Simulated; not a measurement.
## B on Pt(100): change of the work function

Aim: the work function of Pt(100) at several coverages of B (hollow site), and the dipole that each adsorbate carries.

Main program and level: unnamed code; plane-wave DFT, PBE, built-in PAW.

Most raw output is cut from this account.

## Step 1: The starting structure

The cell holds 4 atoms: 4 Pt. Cell: a = 2.772 Å, b = 2.772 Å, c = 23.880 Å, α = 90.0°, β = 90.0°, γ = 90.0°. Vacuum lies along c.

## Step 2: The clean slab

The bare slab comes first, as the zero from which every change is counted. The two lowest layers are held at bulk places and the upper ones relax. The dipole correction removes the false field that a one-sided slab makes across the periodic vacuum, so each face gets a flat vacuum level of its own.

input.yaml reads:

```yaml
crystal:
  lattice:
    - [2.7718585823, 0.0, 0.0]
    - [0.0, 2.7718585823, 0.0]
    - [0.0, 0.0, 23.88]
  atoms:
    - { symbol: Pt, position: [0.5, 0.5, 0.3768844221] }
    - { symbol: Pt, position: [0.0, 0.0, 0.458961474] }
    - { symbol: Pt, position: [0.5, 0.5, 0.541038526] }
    - { symbol: Pt, position: [0.0, 0.0, 0.6231155779] }
kpoints:
  mp_grid: { grid: [12, 12, 1] }
hamiltonian:
  xc: pbe
scf:
  occupations: { method: fermi_dirac, width: 0.1 }
  convergence: { dr2_threshold: 1.0e-08 }
efield:
  axis: 3
  dipole_correction: true
  ramp_position: 0.97
  ramp_width: 0.06
relax:
  f_tol: 0.02
  max_steps: 60
  constraints: [{ sites: [0, 1] }]
output:
  write_potential: true
  write_density: true
  volumetric_format: npy
```

On the command line:

```console
> dft run input.yaml --threads 4 --pin off --max-ram 16384MiB --backend cpu --events-out ev --progress --plain --runs-dir out
```

It took 26 s on 4 threads of Arm Neoverse V1, shared host; peak memory 0.54 GiB; 1.7 min of CPU time.

Relaxation path:

| step | energy less that of the first step (eV) | largest force component (eV/Å) |
| --- | --- | --- |
| 1 | 0.0000 | 0.2113 |
| 2 | 0.0000 | 0.1645 |
| 3 | -0.0077 | 0.0265 |
| 4 | -0.0078 | 0.0008 |

Forces are held to the 8 operations that the run works with; a distortion that breaks them can't arise in this run.

The atoms that moved most (Å):

| atom | dx | dy | dz | length |
| --- | --- | --- | --- | --- |
| Pt4 | 0.000 | 0.000 | 0.058 | 0.058 |
| Pt3 | 0.000 | 0.000 | 0.045 | 0.045 |

Final coordinates:

```xyz
4
Lattice="2.7719 0.0000 0.0000 0.0000 2.7719 0.0000 0.0000 0.0000 23.8800" Properties=species:S:1:pos:R:3
Pt    1.3859    1.3859    9.0000
Pt    0.0000    0.0000   10.9600
Pt    1.3859    1.3859   12.9651
Pt    0.0000    0.0000   14.9385
```

Numbers from this step:

* energy at zero smearing: -50090.3311 eV
* work function, upper face: 5.655 eV
* dipole along the normal: -1.31e-4 e·Å

Running mean over 1.96 Å of the planar mean; the ramp of the sawtooth is left out. Electron's electrostatic potential energy less the Fermi level against z:

| z (Å) | electron's electrostatic potential energy less the Fermi level (eV) |
| --- | --- |
| 3.0 | 5.65 |
| 3.5 | 5.65 |
| 4.0 | 5.65 |
| 4.5 | 5.65 |
| 5.0 | 5.65 |
| 5.5 | 5.64 |
| 6.0 | 5.61 |
| 6.5 | 5.48 |
| 7.0 | 4.96 |
| 7.5 | 2.59 |
| 8.0 | -3.03 |
| 8.5 | -8.79 |
| 9.0 | -11.3 |
| 9.5 | -11.8 |
| 10.0 | -12.0 |
| 10.5 | -12.1 |
| 11.0 | -12.1 |
| 11.5 | -11.9 |
| 12.0 | -11.7 |
| 12.5 | -11.9 |
| 13.0 | -12.1 |
| 13.5 | -12.0 |
| 14.0 | -11.8 |
| 14.5 | -11.7 |
| 15.0 | -11.1 |
| 15.5 | -8.20 |
| 16.0 | -2.23 |
| 16.5 | 3.06 |
| 17.0 | 5.07 |
| 17.5 | 5.51 |
| 18.0 | 5.62 |
| 18.5 | 5.65 |
| 19.0 | 5.65 |
| 19.5 | 5.65 |
| 20.0 | 5.66 |
| 20.5 | 5.66 |

The relaxation took 4 steps and lowered the energy by 0.0078 eV; the largest force on the free atoms ends at 8.2e-4 eV/Å.

The work function of the upper face is 5.66 eV.

## Step 3: The covered slab, k-mesh 4×4×1, coverage 0.111 ML

System of this step: BPt36 (B/Pt(100)). The cell holds 37 atoms: 36 Pt and 1 B. Its edges and angles: a = 8.316 Å, b = 8.316 Å, c = 25.076 Å, α = 90.0°, β = 90.0°, γ = 90.0°. Vacuum lies along c.

The clean slab as it ended is repeated in the plane and the adsorbate is set on one face; the cell's size fixes the coverage, and the k-mesh shrinks with it to keep the sampling density about even. Adsorbate and upper layers relax, since the dipole depends on the height.

input.yaml reads:

```yaml
crystal:
  lattice:
    - [8.3155757469, 0.0, 0.0]
    - [0.0, 8.3155757469, 0.0]
    - [0.0, 0.0, 25.0756640547]
  atoms:
    - { symbol: Pt, position: [0.1666666667, 0.1666666667, 0.3589137253] }
    - { symbol: Pt, position: [0.0, 0.0, 0.4370771588] }
    - { symbol: Pt, position: [0.1666666667, 0.1666666667, 0.5170374842] }
    - { symbol: Pt, position: [0.0, 0.0, 0.5957367211] }
    - { symbol: Pt, position: [0.1666666667, 0.5, 0.3589137253] }
    - { symbol: Pt, position: [0.0, 0.3333333333, 0.4370771588] }
    - { symbol: Pt, position: [0.1666666667, 0.5, 0.5170374842] }
    - { symbol: Pt, position: [0.0, 0.3333333333, 0.5957367211] }
[... 25 atom lines left out ...]
    - { symbol: Pt, position: [0.6666666667, 0.6666666667, 0.4370771588] }
    - { symbol: Pt, position: [0.8333333333, 0.8333333333, 0.5170374842] }
    - { symbol: Pt, position: [0.6666666667, 0.6666666667, 0.5957367211] }
    - { symbol: B, position: [0.1666666667, 0.1666666667, 0.6410862747] }
kpoints:
  mp_grid: { grid: [4, 4, 1] }
hamiltonian:
  xc: pbe
scf:
  occupations: { method: fermi_dirac, width: 0.1 }
  convergence: { dr2_threshold: 1.0e-08 }
efield:
  axis: 3
  dipole_correction: true
  ramp_position: 0.97
  ramp_width: 0.06
relax:
  f_tol: 0.02
  max_steps: 60
  constraints:
    - { sites: [0, 1, 4, 5, 8, 9, 12, 13, 16, 17, 20, 21, 24, 25, 28, 29, 32, 33] }
output:
  write_potential: true
  write_density: true
  volumetric_format: npy
```

Run time: 24 min. Hardware: 4 threads; peak memory 12 GiB.

The steps of the relaxation:

| step | energy less that of the first step (eV) | largest force component (eV/Å) |
| --- | --- | --- |
| 1 | 0.0000 | 3.1997 |
| 2 | -0.7685 | 1.8246 |
| 3 | -1.0314 | 0.5316 |
| 4 | -1.1112 | 0.2711 |
| 5 | -1.1340 | 0.1014 |
| 6 | -1.1374 | 0.0251 |
| 7 | -1.1377 | 0.0091 |

The run keeps the 8 symmetry operations that it works with, so distortions that break them were not tested.

The atoms that moved most (Å):

| atom | dx | dy | dz | length |
| --- | --- | --- | --- | --- |
| B37 | 0.000 | 0.000 | -0.711 | 0.711 |
| Pt4 | -0.059 | -0.059 | 0.129 | 0.154 |
| Pt16 | 0.059 | -0.059 | 0.129 | 0.154 |
| Pt8 | -0.059 | 0.059 | 0.129 | 0.154 |
| Pt20 | 0.059 | 0.059 | 0.129 | 0.154 |
| Pt24 | -0.004 | 0.000 | 0.014 | 0.014 |
| Pt32 | 0.000 | -0.004 | 0.014 | 0.014 |
| Pt28 | 0.000 | 0.004 | 0.014 | 0.014 |

Final coordinates:

```xyz
37
Lattice="8.3156 0.0000 0.0000 0.0000 8.3156 0.0000 0.0000 0.0000 25.0757" Properties=species:S:1:pos:R:3
Pt    1.3859    1.3859    9.0000
Pt    0.0000    0.0000   10.9600
Pt    1.3859    1.3859   12.9742
Pt   -0.0586   -0.0586   15.0677
Pt    1.3859    4.1578    9.0000
Pt    0.0000    2.7719   10.9600
Pt    1.3859    4.1526   12.9725
Pt   -0.0586    2.8304   15.0677
Pt    1.3859    6.9296    9.0000
Pt    0.0000    5.5437   10.9600
Pt    1.3859    6.9348   12.9725
Pt    0.0042    5.5437   14.9520
Pt    4.1578    1.3859    9.0000
Pt    2.7719    0.0000   10.9600
Pt    4.1526    1.3859   12.9725
Pt    2.8304   -0.0586   15.0677
Pt    4.1578    4.1578    9.0000
Pt    2.7719    2.7719   10.9600
Pt    4.1512    4.1512   12.9675
Pt    2.8304    2.8304   15.0677
Pt    4.1578    6.9296    9.0000
Pt    2.7719    5.5437   10.9600
Pt    4.1512    6.9362   12.9675
Pt    2.7676    5.5437   14.9520
Pt    6.9296    1.3859    9.0000
Pt    5.5437    0.0000   10.9600
Pt    6.9348    1.3859   12.9725
Pt    5.5437    0.0042   14.9520
Pt    6.9296    4.1578    9.0000
Pt    5.5437    2.7719   10.9600
Pt    6.9362    4.1512   12.9675
Pt    5.5437    2.7676   14.9520
Pt    6.9296    6.9296    9.0000
Pt    5.5437    5.5437   10.9600
Pt    6.9362    6.9362   12.9675
Pt    5.5437    5.5437   14.9343
B     1.3859    1.3859   15.3649
```

Numbers from this step:

* energy at zero smearing: -450970.5686 eV
* work function, upper face: 5.725 eV
* work function, lower face: 5.664 eV
* dipole along the normal: -0.02316 e·Å
* step between the vacuum levels: 0.06060 eV

Running mean over 1.96 Å of the planar mean; the ramp of the sawtooth is left out. Electron's electrostatic potential energy less the Fermi level against z:

| z (Å) | electron's electrostatic potential energy less the Fermi level (eV) |
| --- | --- |
| 3.5 | 5.66 |
| 4.0 | 5.66 |
| 4.5 | 5.66 |
| 5.0 | 5.66 |
| 5.5 | 5.65 |
| 6.0 | 5.62 |
| 6.5 | 5.49 |
| 7.0 | 4.96 |
| 7.5 | 2.60 |
| 8.0 | -3.03 |
| 8.5 | -8.80 |
| 9.0 | -11.3 |
| 9.5 | -11.8 |
| 10.0 | -12.0 |
| 10.5 | -12.1 |
| 11.0 | -12.1 |
| 11.5 | -11.8 |
| 12.0 | -11.6 |
| 12.5 | -11.8 |
| 13.0 | -12.0 |
| 13.5 | -11.5 |
| 14.0 | -11.2 |
| 14.5 | -11.7 |
| 15.0 | -11.8 |
| 15.5 | -9.39 |
| 16.0 | -3.55 |
| 16.5 | 2.35 |
| 17.0 | 4.96 |
| 17.5 | 5.54 |
| 18.0 | 5.68 |
| 18.5 | 5.71 |
| 19.0 | 5.72 |
| 19.5 | 5.72 |
| 20.0 | 5.72 |
| 20.5 | 5.72 |
| 21.0 | 5.72 |
| 21.5 | 5.72 |
| 22.0 | 5.72 |

The relaxation took 7 steps and lowered the energy by 1.1 eV; the largest force on the free atoms ends at 0.0091 eV/Å.

The covered face has 5.72 eV, +0.07 eV against the clean one; the bare back face has moved by +0.01 eV, a measure of how thin the slab is.

## Step 4: The covered slab, k-mesh 6×6×1, coverage 0.25 ML

System of this step: BPt16 (B/Pt(100)). The cell holds 17 atoms: 16 Pt and 1 B. Cell: a = 5.544 Å, b = 5.544 Å, c = 25.076 Å, α = 90.0°, β = 90.0°, γ = 90.0°. Vacuum lies along c.

Another coverage, to see how the dipoles act on each other as their distance changes.

input.yaml reads:

```yaml
crystal:
  lattice:
    - [5.5437171646, 0.0, 0.0]
    - [0.0, 5.5437171646, 0.0]
    - [0.0, 0.0, 25.0756640547]
  atoms:
    - { symbol: Pt, position: [0.25, 0.25, 0.3589137253] }
    - { symbol: Pt, position: [0.0, 0.0, 0.4370771588] }
    - { symbol: Pt, position: [0.25, 0.25, 0.5170374842] }
    - { symbol: Pt, position: [0.0, 0.0, 0.5957367211] }
    - { symbol: Pt, position: [0.25, 0.75, 0.3589137253] }
    - { symbol: Pt, position: [0.0, 0.5, 0.4370771588] }
    - { symbol: Pt, position: [0.25, 0.75, 0.5170374842] }
    - { symbol: Pt, position: [0.0, 0.5, 0.5957367211] }
    - { symbol: Pt, position: [0.75, 0.25, 0.3589137253] }
    - { symbol: Pt, position: [0.5, 0.0, 0.4370771588] }
    - { symbol: Pt, position: [0.75, 0.25, 0.5170374842] }
    - { symbol: Pt, position: [0.5, 0.0, 0.5957367211] }
    - { symbol: Pt, position: [0.75, 0.75, 0.3589137253] }
    - { symbol: Pt, position: [0.5, 0.5, 0.4370771588] }
    - { symbol: Pt, position: [0.75, 0.75, 0.5170374842] }
    - { symbol: Pt, position: [0.5, 0.5, 0.5957367211] }
    - { symbol: B, position: [0.25, 0.25, 0.6410862747] }
kpoints:
  mp_grid: { grid: [6, 6, 1] }
hamiltonian:
  xc: pbe
scf:
  occupations: { method: fermi_dirac, width: 0.1 }
  convergence: { dr2_threshold: 1.0e-08 }
efield:
  axis: 3
  dipole_correction: true
  ramp_position: 0.97
  ramp_width: 0.06
relax:
  f_tol: 0.02
  max_steps: 60
  constraints: [{ sites: [0, 1, 4, 5, 8, 9, 12, 13] }]
output:
  dos: { projected: true, e_range: [-8, 4] }
  write_potential: true
  write_density: true
  volumetric_format: npy
  elf: true
```

It took 5 min on 4 threads; peak memory 3.3 GiB; 20 min of CPU time.

The steps of the relaxation:

| step | energy less that of the first step (eV) | largest force component (eV/Å) |
| --- | --- | --- |
| 1 | 0.0000 | 3.1843 |
| 2 | -0.7663 | 1.7222 |
| 3 | -1.0014 | 0.4253 |
| 4 | -1.0449 | 0.1703 |
| 5 | -1.0524 | 0.0358 |
| 6 | -1.0530 | 0.0037 |

The run keeps the 8 symmetry operations that it works with, so distortions that break them were not tested.

The atoms that moved most (Å):

| atom | dx | dy | dz | length |
| --- | --- | --- | --- | --- |
| B17 | 0.000 | 0.000 | -0.570 | 0.570 |
| Pt16 | 0.035 | 0.035 | 0.126 | 0.135 |
| Pt12 | 0.035 | -0.035 | 0.126 | 0.135 |
| Pt8 | -0.035 | 0.035 | 0.126 | 0.135 |
| Pt4 | -0.035 | -0.035 | 0.126 | 0.135 |
| Pt15 | 0.000 | 0.000 | 0.037 | 0.037 |
| Pt7 | 0.000 | 0.000 | 0.010 | 0.010 |
| Pt11 | 0.000 | 0.000 | 0.010 | 0.010 |

Final coordinates:

```xyz
17
Lattice="5.5437 0.0000 0.0000 0.0000 5.5437 0.0000 0.0000 0.0000 25.0757" Properties=species:S:1:pos:R:3
Pt    1.3859    1.3859    9.0000
Pt    0.0000    0.0000   10.9600
Pt    1.3859    1.3859   12.9578
Pt   -0.0347   -0.0347   15.0643
Pt    1.3859    4.1578    9.0000
Pt    0.0000    2.7719   10.9600
Pt    1.3859    4.1578   12.9750
Pt   -0.0347    2.8065   15.0643
Pt    4.1578    1.3859    9.0000
Pt    2.7719    0.0000   10.9600
Pt    4.1578    1.3859   12.9750
Pt    2.8065   -0.0347   15.0643
Pt    4.1578    4.1578    9.0000
Pt    2.7719    2.7719   10.9600
Pt    4.1578    4.1578   13.0025
Pt    2.8065    2.8065   15.0643
B     1.3859    1.3859   15.5053
```

This step gave:

- energy at zero smearing: -200518.8454 eV
- work function, upper face: 5.765 eV
- work function, lower face: 5.665 eV
- dipole along the normal: -0.01703 e·Å
- step between the vacuum levels: 0.1003 eV

The density of states has structure finer than the step of the table below, so its rows give means over 0.25 eV, whole bins alone (the curve runs from -8 to 1.98 eV). Peaks (eV: height): -4.510: 59.4, -3.460: 38.0, -3.100: 41.1, -2.920: 49.8, -2.110: 42.3, -2.020: 46.5, -0.840: 39.8.

Table of density of states by energy, zero at the Fermi level; means over each step:

| energy (eV) | density of states (states/eV a cell) |
| --- | --- |
| -7.75 | 1.11 |
| -7.50 | 1.71 |
| -7.25 | 2.79 |
| -7.00 | 5.98 |
| -6.75 | 7.07 |
| -6.50 | 8.54 |
| -6.25 | 13.1 |
| -6.00 | 18.0 |
| -5.75 | 22.1 |
| -5.50 | 22.7 |
| -5.25 | 16.7 |
| -5.00 | 14.5 |
| -4.75 | 20.5 |
| -4.50 | 29.1 |
| -4.25 | 21.2 |
| -4.00 | 21.3 |
| -3.75 | 22.7 |
| -3.50 | 25.7 |
| -3.25 | 31.7 |
| -3.00 | 31.8 |
| -2.75 | 19.9 |
| -2.50 | 22.6 |
| -2.25 | 25.0 |
| -2.00 | 31.7 |
| -1.75 | 24.2 |
| -1.50 | 24.1 |
| -1.25 | 29.9 |
| -1.00 | 28.4 |
| -0.75 | 31.1 |
| -0.50 | 25.3 |
| -0.25 | 25.1 |
| 0.00 | 27.8 |
| 0.25 | 16.0 |
| 0.50 | 9.27 |
| 0.75 | 6.73 |
| 1.00 | 6.46 |
| 1.25 | 4.44 |
| 1.50 | 5.36 |
| 1.75 | 4.58 |

Projected DOS per atom over height of the atomic layer and energy from the Fermi level. Layers: Pt4 Pt4 Pt4 BPt4 from below.

Values in states/eV, 22 rows by 4 columns, each cell a mean:
```
0.22 0.28 0.21 0.29
0.24 0.21 0.21 0.29
0.41 0.30 0.31 0.34
0.76 0.70 0.74 0.47
1.76 1.91 1.60 0.90
1.90 1.66 1.53 1.25
2.35 1.24 1.46 1.62
2.04 1.11 1.46 1.62
1.89 1.22 1.33 1.63
2.20 0.86 1.28 1.39
1.63 1.15 1.10 1.64
2.01 2.25 1.84 1.40
1.23 1.36 1.81 1.14
1.08 1.28 1.39 1.06
1.20 1.37 1.72 1.51
0.77 1.19 0.98 0.81
0.99 2.00 1.42 0.77
0.76 1.80 1.40 0.66
0.31 0.81 0.84 0.40
0.19 0.50 0.50 0.35
0.08 0.21 0.22 0.11
0.04 0.14 0.11 0.04
```
Columns: height of the atomic layer (Å) from 9 to 15.2 (not evenly spaced); rows upwards: energy from the Fermi level (eV) from -7.96 to 1.95.

ELF in the ca plane at fractional y = 0.250, with atoms of Pt and B within 0.2 Å of it. It is the smooth field of the valence electrons, not physical close to the nuclei.

Ten even steps from '0' (0.00) to '9' (0.67), each cell a mean:
```
12344433333333344333334432100000000000000000
13456754333333567533333321100000000000000000
23579986322234799853222211000000000000000000
23589997421235999963222110000000000000000000
23579986322234799853222211000000000000000000
13456754333333467533333321100000000000000000
12344433333333344333334432100000000000000000
12344433334333334332345554210000000000000000
12345543333333455433467886410000000000000000
23468875322234688743577898520000000000000000
23589996421235899963541147521000000000000000
23589996421235899963541157521000000000000000
23468875322234688743577898520000000000000000
12345543333333345433357886310000000000000000
12344433334333334332345554210000000000000000
```
Columns run along c (16.0 Å, from fractional 0.29 to 0.93 of the cell), rows up along a (5.5 Å). Atoms in or near the plane, at fractional coordinates: Pt at (0.36, 0.25), Pt at (0.52, 0.25), Pt at (0.36, 0.75), Pt at (0.52, 0.75), B at (0.62, 0.25).

Electrostatic potential energy in the ca plane at fractional y = 0.250, with atoms of Pt and B within 0.2 Å of it. With pseudopotentials it is smooth inside the atoms' cores, unlike the true potential.

Values in eV, 8 rows by 16 columns, each cell a mean:
```
  7 -10  -6   4   4 -11  -5   5   6   9   9   9   9   9   9   9
  4 -51 -41   5   2 -55 -38   6   8   9   9   9   9   9   9   9
  5 -43 -33   5   3 -46 -30   6   8   9   9   9   9   9   9   9
  8  -1   0   4   4  -2   1   5   6   9   9   9   9   9   9   9
  7 -10  -6   4   4 -12  -5   3   0   7   9   9   9   9   9   9
  4 -51 -41   5   2 -55 -37  -6 -40   3   9   9   9   9   9   9
  5 -42 -33   5   2 -46 -30  -3 -27   5   9   9   9   9   9   9
  8  -1   0   4   4  -2   1   4   3   8   9   9   9   9   9   9
```
Columns run along c (16.0 Å, from fractional 0.29 to 0.93 of the cell; values clipped at the 3rd and 97th percentile), rows up along a (5.5 Å). Atoms in or near the plane, at fractional coordinates: Pt at (0.36, 0.25), Pt at (0.52, 0.25), Pt at (0.36, 0.75), Pt at (0.52, 0.75), B at (0.62, 0.25).

Valence density in the ca plane at fractional y = 0.250, with atoms of Pt and B within 0.2 Å of it. It is the smooth field of the valence electrons, not physical close to the nuclei.

Values in units of 1e0 e/Å³, 8 rows by 16 columns, each cell a mean:
```
0.1 1.1 0.9 0.3 0.3 1.1 0.8 0.2 0.2 0.0 0.0 0.0 0.0 0.0 0.0 0.0
0.2 6.1 4.7 0.2 0.4 6.5 4.1 0.2 0.1 0.0 0.0 0.0 0.0 0.0 0.0 0.0
0.2 4.5 3.4 0.2 0.3 4.8 3.0 0.2 0.1 0.0 0.0 0.0 0.0 0.0 0.0 0.0
0.1 0.5 0.5 0.3 0.3 0.6 0.4 0.3 0.2 0.0 0.0 0.0 0.0 0.0 0.0 0.0
0.1 1.1 0.9 0.3 0.3 1.2 0.7 0.3 0.4 0.1 0.0 0.0 0.0 0.0 0.0 0.0
0.2 6.1 4.7 0.2 0.4 6.6 4.0 0.4 0.5 0.1 0.0 0.0 0.0 0.0 0.0 0.0
0.2 4.5 3.5 0.2 0.3 4.9 2.9 0.4 0.6 0.1 0.0 0.0 0.0 0.0 0.0 0.0
0.1 0.5 0.5 0.3 0.3 0.6 0.4 0.3 0.4 0.1 0.0 0.0 0.0 0.0 0.0 0.0
```
Columns run along c (16.0 Å, from fractional 0.29 to 0.93 of the cell), rows up along a (5.5 Å). Atoms in or near the plane, at fractional coordinates: Pt at (0.36, 0.25), Pt at (0.52, 0.25), Pt at (0.36, 0.75), Pt at (0.52, 0.75), B at (0.62, 0.25).

The relaxation took 6 steps and lowered the energy by 1.1 eV; the largest force on the free atoms ends at 0.0037 eV/Å.

By hand: a sheet of dipoles makes a step −p/(ε₀A) in the electron's potential. With e/ε₀ = 180.95 V·Å, p = -0.01703 e·Å and A = 30.73 Å², that is −180.95 × (-0.01703) / 30.73 = +0.100 eV, and the two vacuum levels of the run differ by +0.100 eV.

The covered face has 5.77 eV, +0.11 eV against the clean one; the bare back face has moved by +0.01 eV, a measure of how thin the slab is.

(Continued in part 2 of 2.)

[Logs are printed without paths, hosts, clocks, repeated set-up lines and the standing remarks that a program may print on its own settings, such as how far it seeks lower states.]

[Hosts, paths, dates, database ids (printed as entryN), source tags and the programs' standing remarks are cut or masked in the printed files.]

[Maps of the electrostatic potential energy from the program leave out the sawtooth potential of an applied field or a dipole correction, so their vacuum need not be flat; planar profiles and work functions include it.]

[The density of states shown here was stored with 400 of the rows of the run's finer table, so its peaks can read low, often by over a quarter, or be missed, and its means over a window can be off by a tenth or more.]
